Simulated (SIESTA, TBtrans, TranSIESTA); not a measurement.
# Green-function transport: 1 layer of Li in Au(100), on the host's in-plane sites, part 2 of 5

Which level of theory is enough for the transmission of 1 layer of Li in Au(100), on the host's in-plane sites? The current runs along the third cell vector; the first and last atoms are layers of the leads.

SIESTA 5.4.2, TranSIESTA 5.4.2 and TBtrans 5.4.2; PBE, numerical atomic orbitals (DZP), PseudoDojo norm-conserving files converted to PSML; other levels are named step by step (the session's first sound run).

So far. Step 2 (Bulk run of the lead): SIESTA lists orbital radii in bohr. The longest on the lead's atoms, 6.13 bohr, is 3.24 Å, so two such orbitals overlap up to 6.49 Å; the nearest atoms of layers two apart are 10.63 Å apart. The projectors of the pseudopotentials let the Hamiltonian reach a little farther than the overlap. Step 3 (The junction at zero bias, case PBE, DZP): The open region is not held to a fixed charge; it ends 8.2e-4 electron over neutrality, which is small.

## (4) T(E) at 0 V, case PBE, DZP

This step: PBE, numerical atomic orbitals (DZP), PseudoDojo norm-conserving files converted to PSML; open system by non-equilibrium Green functions (TBtrans 5.4.2).

With the Hamiltonian fixed, the transmission follows on an energy grid along the real axis; no further self-consistency is needed.

The input, TBT.fdf:

```
TS.Voltage 0 eV
%block TBT.k
  18 0 0 0.0
  0 18 0 0.0
  0 0 1 0.0
%endblock TBT.k
%block TBT.Contour.line
  from -1.02 eV to 1.02 eV
  delta 0.04 eV
  method mid-rule
%endblock TBT.Contour.line
TBT.T.Bulk true
TBT.DOS.Gf true
TBT.T.Eig 0
TBT.Elecs.Eta 0.0001 eV
%include DEV.fdf
```

Command:

```sh
> OMP_NUM_THREADS=1 mpirun -n 4 tbtrans TBT.fdf > dzp.tbt0.out
```

What it wrote:

```text
[set-up: chosen lines alone; mixer, timer, moment and ruler lines and repeats of a warning are left out throughout]
                           *  WELCOME TO TBtrans  *
reinit: Reading from file TBT.fdf
reinit: System Label: DEV
tbt: Number of transport k-points = 164
tbt: Electronic temperature (reference)             =  300.0000 K
tbt: No applied bias
tbt:           >> Electrodes <<
tbt: >> Left
tbt:   Chemical shift                               =    0.000000 eV
tbt:   Electronic temperature                       =  300.000000 K
tbt:   Electrode self-energy imaginary Eta          =  0.1000E-03 eV
tbt: >> Right
tbt:   Chemical shift                               =    0.000000 eV
tbt:   Electronic temperature                       =  300.000000 K
tbt:   Electrode self-energy imaginary Eta          =  0.1000E-03 eV
ts:              >> TBtrans contour <<
 Left principal cell is perfect!
 Right principal cell is perfect!
Region (6): [A]-device
  [ 5 -- 10 ]
  [ 1 -- 4 ]
  [ 5 -- 7 ]
  [ 11 -- 14 ]
  [ 9 -- 10 ]
Region (3): [TRI] device region
tbt: [memory] sum of electrode and sparse: 3.838 MB
tbt: Estimated file size of DEV.TBT.nc: 8.178 MB
[...]
Currents (ensure entire Fermi function window):
Left -> Right, V [V] / I [A]:  0.00000     V /  0.00000     A
Left -> Right, V [V] / P [W]:  0.00000     V /  0.00000     W
```

Elapsed: 2 min, on 4 MPI ranks of Arm Neoverse V1, shared host; peak memory 0.17 GiB.

This step gave:

```
transmission at the Fermi level : 0.5229
open channels of the lead       : 0.9287
conductance                     : 0.5234 G₀
conductance per area            : 4.66e14 S/m²
thermopower                     : -3.581 μV/K
```

One spin. Transmission against energy, zero at the Fermi level:

energy (eV), transmission and a bar from the least value:
```
   -1.000      0.333 
   -0.920      0.346 #
   -0.800      0.368 ###
   -0.720      0.382 ####
   -0.600      0.405 ######
   -0.520      0.422 ########
   -0.440      0.437 #########
   -0.320      0.463 ###########
   -0.240      0.470 ############
   -0.160      0.486 #############
   -0.040      0.513 ###############
    0.000      0.523 ################
    0.040      0.532 #################
    0.160      0.568 ####################
    0.240      0.586 ######################
    0.320      0.612 ########################
    0.440      0.617 ########################
    0.520      0.630 #########################
    0.600      0.653 ###########################
    0.720      0.659 ############################
    0.800      0.645 ###########################
    0.920      0.671 #############################
    1.000      0.683 ##############################
```

At the mean Fermi level; k in fractions of b1, b2. Transmission by k, the first 40 of 164 rows:

```csv
k1,k2,weight,t
-0.4444,0,0.006173,0.8965
-0.3889,0,0.006173,0.7958
-0.3333,0,0.006173,0.6969
-0.2778,0,0.006173,0.635
-0.2222,0,0.006173,0.6177
-0.1667,0,0.006173,0.649
-0.1111,0,0.006173,0.7343
-0.05556,0,0.006173,0.8533
0,0,0.003086,0.914
0.5,0,0.003086,2.12e-10
-0.4444,0.05556,0.006173,0.8616
-0.3889,0.05556,0.006173,0.7718
-0.3333,0.05556,0.006173,0.6776
-0.2778,0.05556,0.006173,0.6189
-0.2222,0.05556,0.006173,0.6033
-0.1667,0.05556,0.006173,0.6329
-0.1111,0.05556,0.006173,0.7078
-0.05556,0.05556,0.006173,0.8049
0,0.05556,0.006173,0.8533
0.05556,0.05556,0.006173,0.8049
0.1111,0.05556,0.006173,0.7078
0.1667,0.05556,0.006173,0.6329
0.2222,0.05556,0.006173,0.6033
0.2778,0.05556,0.006173,0.6189
0.3333,0.05556,0.006173,0.6776
0.3889,0.05556,0.006173,0.7718
0.4444,0.05556,0.006173,0.8616
0.5,0.05556,0.006173,1.71e-9
-0.4444,0.1111,0.006173,0.7575
-0.3889,0.1111,0.006173,0.7026
-0.3333,0.1111,0.006173,0.6233
-0.2778,0.1111,0.006173,0.5742
-0.2222,0.1111,0.006173,0.5641
-0.1667,0.1111,0.006173,0.5913
-0.1111,0.1111,0.006173,0.6474
-0.05556,0.1111,0.006173,0.7078
0,0.1111,0.006173,0.7343
0.05556,0.1111,0.006173,0.7078
0.1111,0.1111,0.006173,0.6474
0.1667,0.1111,0.006173,0.5913
```

Mulliken DOS an atom, one spin over height of the atomic layer and energy from the Fermi level.

Ten even steps from '_' (0.091 states/eV) to '@' (0.261 states/eV), each cell a mean:
```
==--::------
--::::::::--
--::::::::--
==--::----==
==--::----++
::::::::..::
::--::::::::
----::--::::
::--::--::::
::--::--::::
--======::::
----..--::::
--::..::----
--::__::----
##--..==++@@
::::__::::::
..::__::....
..::__::..::
..::__::....
::::__::::::
----__::::::
==--__--====
```
Columns: height of the atomic layer (Å) from 9.38 to 20.1; rows upwards: energy from the Fermi level (eV) from -1 to 1.

One spin. Table of open channels of the lead by energy, zero at the Fermi level:

```
energy (eV)  open channels of the lead
     -1.000                      0.780
     -0.920                      0.805
     -0.800                      0.830
     -0.720                      0.830
     -0.600                      0.867
     -0.520                      0.867
     -0.440                      0.867
     -0.320                      0.879
     -0.240                      0.904
     -0.160                      0.904
     -0.040                      0.929
      0.000                      0.929
      0.040                      0.929
      0.160                      0.953
      0.240                      0.953
      0.320                      0.978
      0.440                      0.966
      0.520                      0.978
      0.600                       1.03
      0.720                       1.03
      0.800                      0.978
      0.920                       1.03
      1.000                       1.03
```

One spin; device region. The density of states, device by energy, zero at the Fermi level; read off at these points:

```
energy (eV)  density of states, device (states/eV)
     -1.000                                  0.970
     -0.960                                  0.799
     -0.880                                  0.792
     -0.840                                  0.749
     -0.800                                  0.774
     -0.720                                  0.731
     -0.680                                  0.711
     -0.640                                  0.719
     -0.560                                  0.745
     -0.520                                  0.738
     -0.440                                  0.734
     -0.400                                  0.775
     -0.360                                  0.971
     -0.320                                   1.39
     -0.280                                  0.739
     -0.240                                  0.876
     -0.200                                  0.838
     -0.120                                  0.859
     -0.080                                  0.867
     -0.040                                  0.846
      0.000                                  0.821
      0.040                                   1.02
      0.080                                  0.866
      0.120                                  0.851
      0.200                                  0.812
      0.240                                  0.798
      0.280                                  0.868
      0.360                                  0.859
      0.400                                  0.878
      0.440                                  0.757
      0.520                                  0.784
      0.560                                  0.927
      0.640                                  0.945
      0.680                                  0.919
      0.720                                  0.963
      0.800                                  0.801
      0.840                                  0.819
      0.880                                  0.854
      0.960                                  0.877
      1.000                                  0.878
```

The conductance is 0.523 G0. By hand: With G0 = 2e²/h = 77.48 µS, G = 0.523 × 77.48 µS = 40.5 µS, a resistance of 24.7 kΩ a cell. Mott's formula S = −(π²k²T/3e) d ln T/dE has the factor 7.33 µV/K × eV at 300 K; T(−0.05 eV) = 0.5110 and T(+0.05 eV) = 0.5359 give a slope of 0.474 per eV and S ≈ -3.48 µV/K, against -3.58 from the full integral. Per area that is a resistance of 0.00214 Ω µm², or 0.939 fΩ m² once the contact resistance of the lead's 0.9309 channels (thermal mean) is taken off.

## (5) The junction at zero bias, case basis SZ

This step: PBE, numerical atomic orbitals (SZ), PseudoDojo norm-conserving files converted to PSML; open system by non-equilibrium Green functions (TranSIESTA 5.4.2).

Changed here: basis SZ. A smaller basis is cheaper as a rule and a larger one more complete; the conductance shows what that is worth. The electrode was run again at this level first.

The input, DEV.fdf:

```
SystemLabel DEV
NumberOfAtoms 14
NumberOfSpecies 2
%block ChemicalSpeciesLabel
  1 79 Au
  2 3 Li
%endblock ChemicalSpeciesLabel
LatticeConstant 1.0 Ang
%block LatticeVectors
  2.948635 0.000000 0.000000
  0.000000 2.948635 0.000000
  0.000000 0.000000 29.446010
%endblock LatticeVectors
AtomicCoordinatesFormat Ang
%block AtomicCoordinatesAndAtomicSpecies
  0.000000 0.000000 1.042500 1
  1.474318 1.474318 3.127500 1
  0.000000 0.000000 5.212500 1
  1.474318 1.474318 7.297500 1
  0.000000 0.000000 9.382500 1
  1.474318 1.474318 11.467500 1
  0.000000 0.000000 13.680505 2
  1.474318 1.474318 15.893510 1
  0.000000 0.000000 17.978510 1
  1.474318 1.474318 20.063510 1
  0.000000 0.000000 22.148510 1
  1.474318 1.474318 24.233510 1
  0.000000 0.000000 26.318510 1
  1.474318 1.474318 28.403510 1
%endblock AtomicCoordinatesAndAtomicSpecies
XC.Functional GGA
XC.Authors PBE
PAO.BasisSize SZ
PAO.EnergyShift 0.01 Ry
PAO.SplitNorm 0.15
Mesh.Cutoff 300 Ry
ElectronicTemperature 300 K
Spin non-polarized
MaxSCFIterations 200
SCF.MustConverge true
SCF.DM.Tolerance 0.002
SCF.H.Tolerance 0.03 eV
TS.SCF.DM.Tolerance 0.0001
TS.SCF.H.Tolerance 2.205e-04 Ry
SCF.Mixer.Method Pulay
SCF.Mixer.Weight 0.05
SCF.Mixer.History 10
WriteMullikenPop 1
PAO.Polarization.NonPerturbative true
%block kgrid.MonkhorstPack
  10 0 0 0.0
  0 10 0 0.0
  0 0 2 0.0
%endblock kgrid.MonkhorstPack
%block TS.Elecs
  Left
  Right
%endblock TS.Elecs
%block TS.Elec.Left
  HS ELEC.TSHS
  DM-init bulk
  chemical-potential Left
  semi-inf-direction -A3
  electrode-position 1
  bulk true
  Eta 0.0001 eV
  Out-of-core true
  tbt.Out-of-core false
%endblock TS.Elec.Left
%block TS.Elec.Right
  HS ELEC.TSHS
  DM-init bulk
  chemical-potential Right
  semi-inf-direction +A3
  electrode-position end -1
  bulk true
  Eta 0.0001 eV
  Out-of-core true
  tbt.Out-of-core false
%endblock TS.Elec.Right
%block TS.ChemPots
  Left
  Right
%endblock TS.ChemPots
%block TS.ChemPot.Left
  mu V/2
  contour.eq
    begin
      C-Left
      T-Left
    end
%endblock TS.ChemPot.Left
%block TS.Contour.C-Left
  part circle
  from -130.0 eV + V/2 to -10 kT + V/2
  points 40
  method g-legendre
%endblock TS.Contour.C-Left
%block TS.Contour.T-Left
  part tail
  from prev to inf
  points 10
  method g-fermi
%endblock TS.Contour.T-Left
%block TS.ChemPot.Right
  mu -V/2
  contour.eq
    begin
      C-Right
      T-Right
    end
%endblock TS.ChemPot.Right
%block TS.Contour.C-Right
  part circle
  from -130.0 eV - V/2 to -10 kT - V/2
  points 40
  method g-legendre
%endblock TS.Contour.C-Right
%block TS.Contour.T-Right
  part tail
  from prev to inf
  points 10
  method g-fermi
%endblock TS.Contour.T-Right
TS.Elecs.Neglect.Principal true
TS.Contours.Eq.Pole 2.5 eV
%block TS.Contours.nEq
  neq
%endblock TS.Contours.nEq
%block TS.Contour.nEq.neq
  part line
  from -|V|/2 - 5 kT to |V|/2 + 5 kT
  delta 0.02 eV
  method mid-rule
%endblock TS.Contour.nEq.neq
Diag.ParallelOverK true
SaveElectrostaticPotential true
DM.UseSaveDM true
SolutionMethod transiesta
TS.Voltage 0 eV
TS.SCF.dQ.Converge false
TS.Contours.nEq.Eta 0.005 eV
```

Command:

```sh
> OMP_NUM_THREADS=1 mpirun -n 4 siesta DEV.fdf > sz.scf0.out
```

What it wrote:

```text
[...]
initatomlists: Number of atoms, orbitals, and projectors:     14   132   333
siesta: k-grid: Number of k-points = 116
ts: Voltage                                         =    0.0000 Volts
Attempting to read DM, EDM from TSDE file... Failed...
Attempting to read DM from file... Failed...
InitMesh: MESH = 32 x 32 x 320 = 327680
[...]
iscf     Eharris(eV)        E_KS(eV)     FreeEng(eV)     dDmax    Ef(eV) dHmax(eV)
[...]
ts-scf:    8   -62716.137430   -62716.138381   -62716.138381  0.000981  2.774487  0.031684
[...]
mix: Pulay -- inversion failed, > SVD [rank/size] 7 / 9
ts-q:    97.932    75.941     0.069    75.941     0.061  0.288E-02
ts-scf:   11   -62716.139301   -62716.139232   -62716.139232  0.000066  2.774487  0.000118
[...]
SCF Convergence by DM+H criterion
max |DM_out - DM_in|         :     0.0000663181
max |H_out - H_in|      (eV) :     0.0001184772
     Q(TS) - Q(dev)          :     0.0028790469
SCF cycle converged after 11 iterations
Total charge                  [Q]  :    250.00288
Excess charge                [dQ]  :  2.87905E-03
siesta:         Total =  -52542.752036
siesta:         Fermi =       2.774487
Job completed
```

The job ended after 25 s (4 MPI ranks; peak memory 0.74 GiB).

The open region is not held to a fixed charge; it ends 0.0029 electron over neutrality, which is small.

## (6) Transmission at zero bias, case basis SZ

This step: PBE, numerical atomic orbitals (SZ), PseudoDojo norm-conserving files converted to PSML; open system by non-equilibrium Green functions (TBtrans 5.4.2).

TBT.fdf is that of step 4.

Command:

```sh
> OMP_NUM_THREADS=1 mpirun -n 4 tbtrans TBT.fdf > sz.tbt0.out
```

What it wrote:

```text
[set-up: chosen lines alone; mixer, timer, moment and ruler lines and repeats of a warning are left out throughout]
                           *  WELCOME TO TBtrans  *
reinit: Reading from file TBT.fdf
reinit: System Label: DEV
tbt: Number of transport k-points = 164
tbt: Electronic temperature (reference)             =  300.0000 K
tbt: No applied bias
tbt:           >> Electrodes <<
tbt: >> Left
tbt:   Chemical shift                               =    0.000000 eV
tbt:   Electronic temperature                       =  300.000000 K
[...]
tbt:   Chemical shift                               =    0.000000 eV
tbt:   Electronic temperature                       =  300.000000 K
tbt:   Electrode self-energy imaginary Eta          =  0.1000E-03 eV
ts:              >> TBtrans contour <<
 Left principal cell is perfect!
 Right principal cell is perfect!
Region (6): [A]-device
  [ 5 -- 10 ]
  [ 1 -- 4 ]
  [ 5 -- 7 ]
  [ 11 -- 14 ]
  [ 9 -- 10 ]
Region (3): [TRI] device region
tbt: [memory] sum of electrode and sparse: 1.097 MB
tbt: Estimated file size of DEV.TBT.nc: 4.316 MB
[...]
Currents (ensure entire Fermi function window):
Left -> Right, V [V] / I [A]:  0.00000     V /  0.00000     A
Left -> Right, V [V] / P [W]:  0.00000     V /  0.00000     W
```

Wall time 22 s (4 MPI ranks); peak memory 0.17 GiB.

One spin. Transmission against energy, zero at the Fermi level:

energy (eV), transmission and a bar from the least value:
```
   -1.000      0.758 
   -0.960      0.760 #
   -0.880      0.766 ####
   -0.840      0.769 #####
   -0.800      0.771 ######
   -0.720      0.776 #########
   -0.680      0.778 ##########
   -0.640      0.780 ##########
   -0.560      0.783 ############
   -0.520      0.784 #############
   -0.440      0.787 ##############
   -0.400      0.789 ###############
   -0.360      0.790 ################
   -0.280      0.794 ##################
   -0.240      0.796 ##################
   -0.200      0.798 ###################
   -0.120      0.801 #####################
   -0.080      0.804 ######################
   -0.040      0.806 #######################
    0.000      0.808 ########################
    0.040      0.810 #########################
    0.080      0.812 ##########################
    0.120      0.814 ###########################
    0.200      0.817 ############################
    0.240      0.818 #############################
    0.280      0.819 #############################
    0.360      0.820 ##############################
    0.400      0.820 ##############################
    0.440      0.820 ##############################
    0.520      0.820 ##############################
    0.560      0.820 ##############################
    0.640      0.820 ##############################
    0.680      0.820 ##############################
    0.720      0.819 #############################
    0.800      0.818 #############################
    0.840      0.816 ############################
    0.880      0.815 ###########################
    0.960      0.810 #########################
    1.000      0.808 ########################
```

The conductance is 0.808 G0, 1.5 times that of the case PBE, DZP. Per area that is a resistance of 0.00139 Ω µm², or 0.269 fΩ m² once the contact resistance of the lead's 1.003 channels (thermal mean) is taken off.

## (7) Self-consistent junction, 0 V, case basis DZ

This step: PBE, numerical atomic orbitals (DZ), PseudoDojo norm-conserving files converted to PSML; open system by non-equilibrium Green functions (TranSIESTA 5.4.2).

Changed here: basis DZ. A smaller basis is cheaper as a rule and a larger one more complete; the conductance shows what that is worth. The electrode was run again at this level first.

Edit DEV.fdf of step 5 so:

```diff
@@ -32,3 +32,3 @@
 XC.Authors PBE
-PAO.BasisSize SZ
+PAO.BasisSize DZ
 PAO.EnergyShift 0.01 Ry
```

Command:

```sh
> OMP_NUM_THREADS=1 mpirun -n 4 siesta DEV.fdf > dz.scf0.out
```

What it wrote:

```text
[...]
initatomlists: Number of atoms, orbitals, and projectors:     14   211   333
siesta: k-grid: Number of k-points = 116
ts: Voltage                                         =    0.0000 Volts
Attempting to read DM, EDM from TSDE file... Failed...
Attempting to read DM from file... Failed...
InitMesh: MESH = 32 x 32 x 320 = 327680
[...]
iscf     Eharris(eV)        E_KS(eV)     FreeEng(eV)     dDmax    Ef(eV) dHmax(eV)
[...]
ts-scf:   10   -62472.404389   -62472.403854   -62472.403854  0.000320 -1.169353  0.002859
mix: Pulay -- inversion failed, > SVD [rank/size] 7 / 9
[...]
ts-scf:   12   -62472.403900   -62472.403996   -62472.403996  0.000211 -1.169353  0.001459
ts-q:    98.132    76.140    -0.141    76.140    -0.130  0.130E-02
ts-scf:   13   -62472.403983   -62472.403991   -62472.403991  0.000067 -1.169353  0.000079
[...]
SCF Convergence by DM+H criterion
max |DM_out - DM_in|         :     0.0000673471
max |H_out - H_in|      (eV) :     0.0000787752
     Q(TS) - Q(dev)          :     0.0012972037
SCF cycle converged after 13 iterations
Total charge                  [Q]  :    250.00130
Excess charge                [dQ]  :  1.29720E-03
siesta:         Total =  -52584.417114
siesta:         Fermi =      -1.169353
Job completed
```

Elapsed: 70 s, on 4 MPI ranks; peak memory 0.78 GiB.

The open region is not held to a fixed charge; it ends 0.0013 electron over neutrality, which is small.

[end of part 2 of 5]

[Logs are printed without paths, hosts, clocks, repeated set-up lines and the standing remarks that a program may print on its own settings, such as how far it seeks lower states.]

[Hosts, paths, dates, database ids (printed as entryN), source tags and the programs' standing remarks are cut or masked in the printed files.]

[The hand estimate by Mott's formula is printed only where it lies within 25 % of the full integral.]
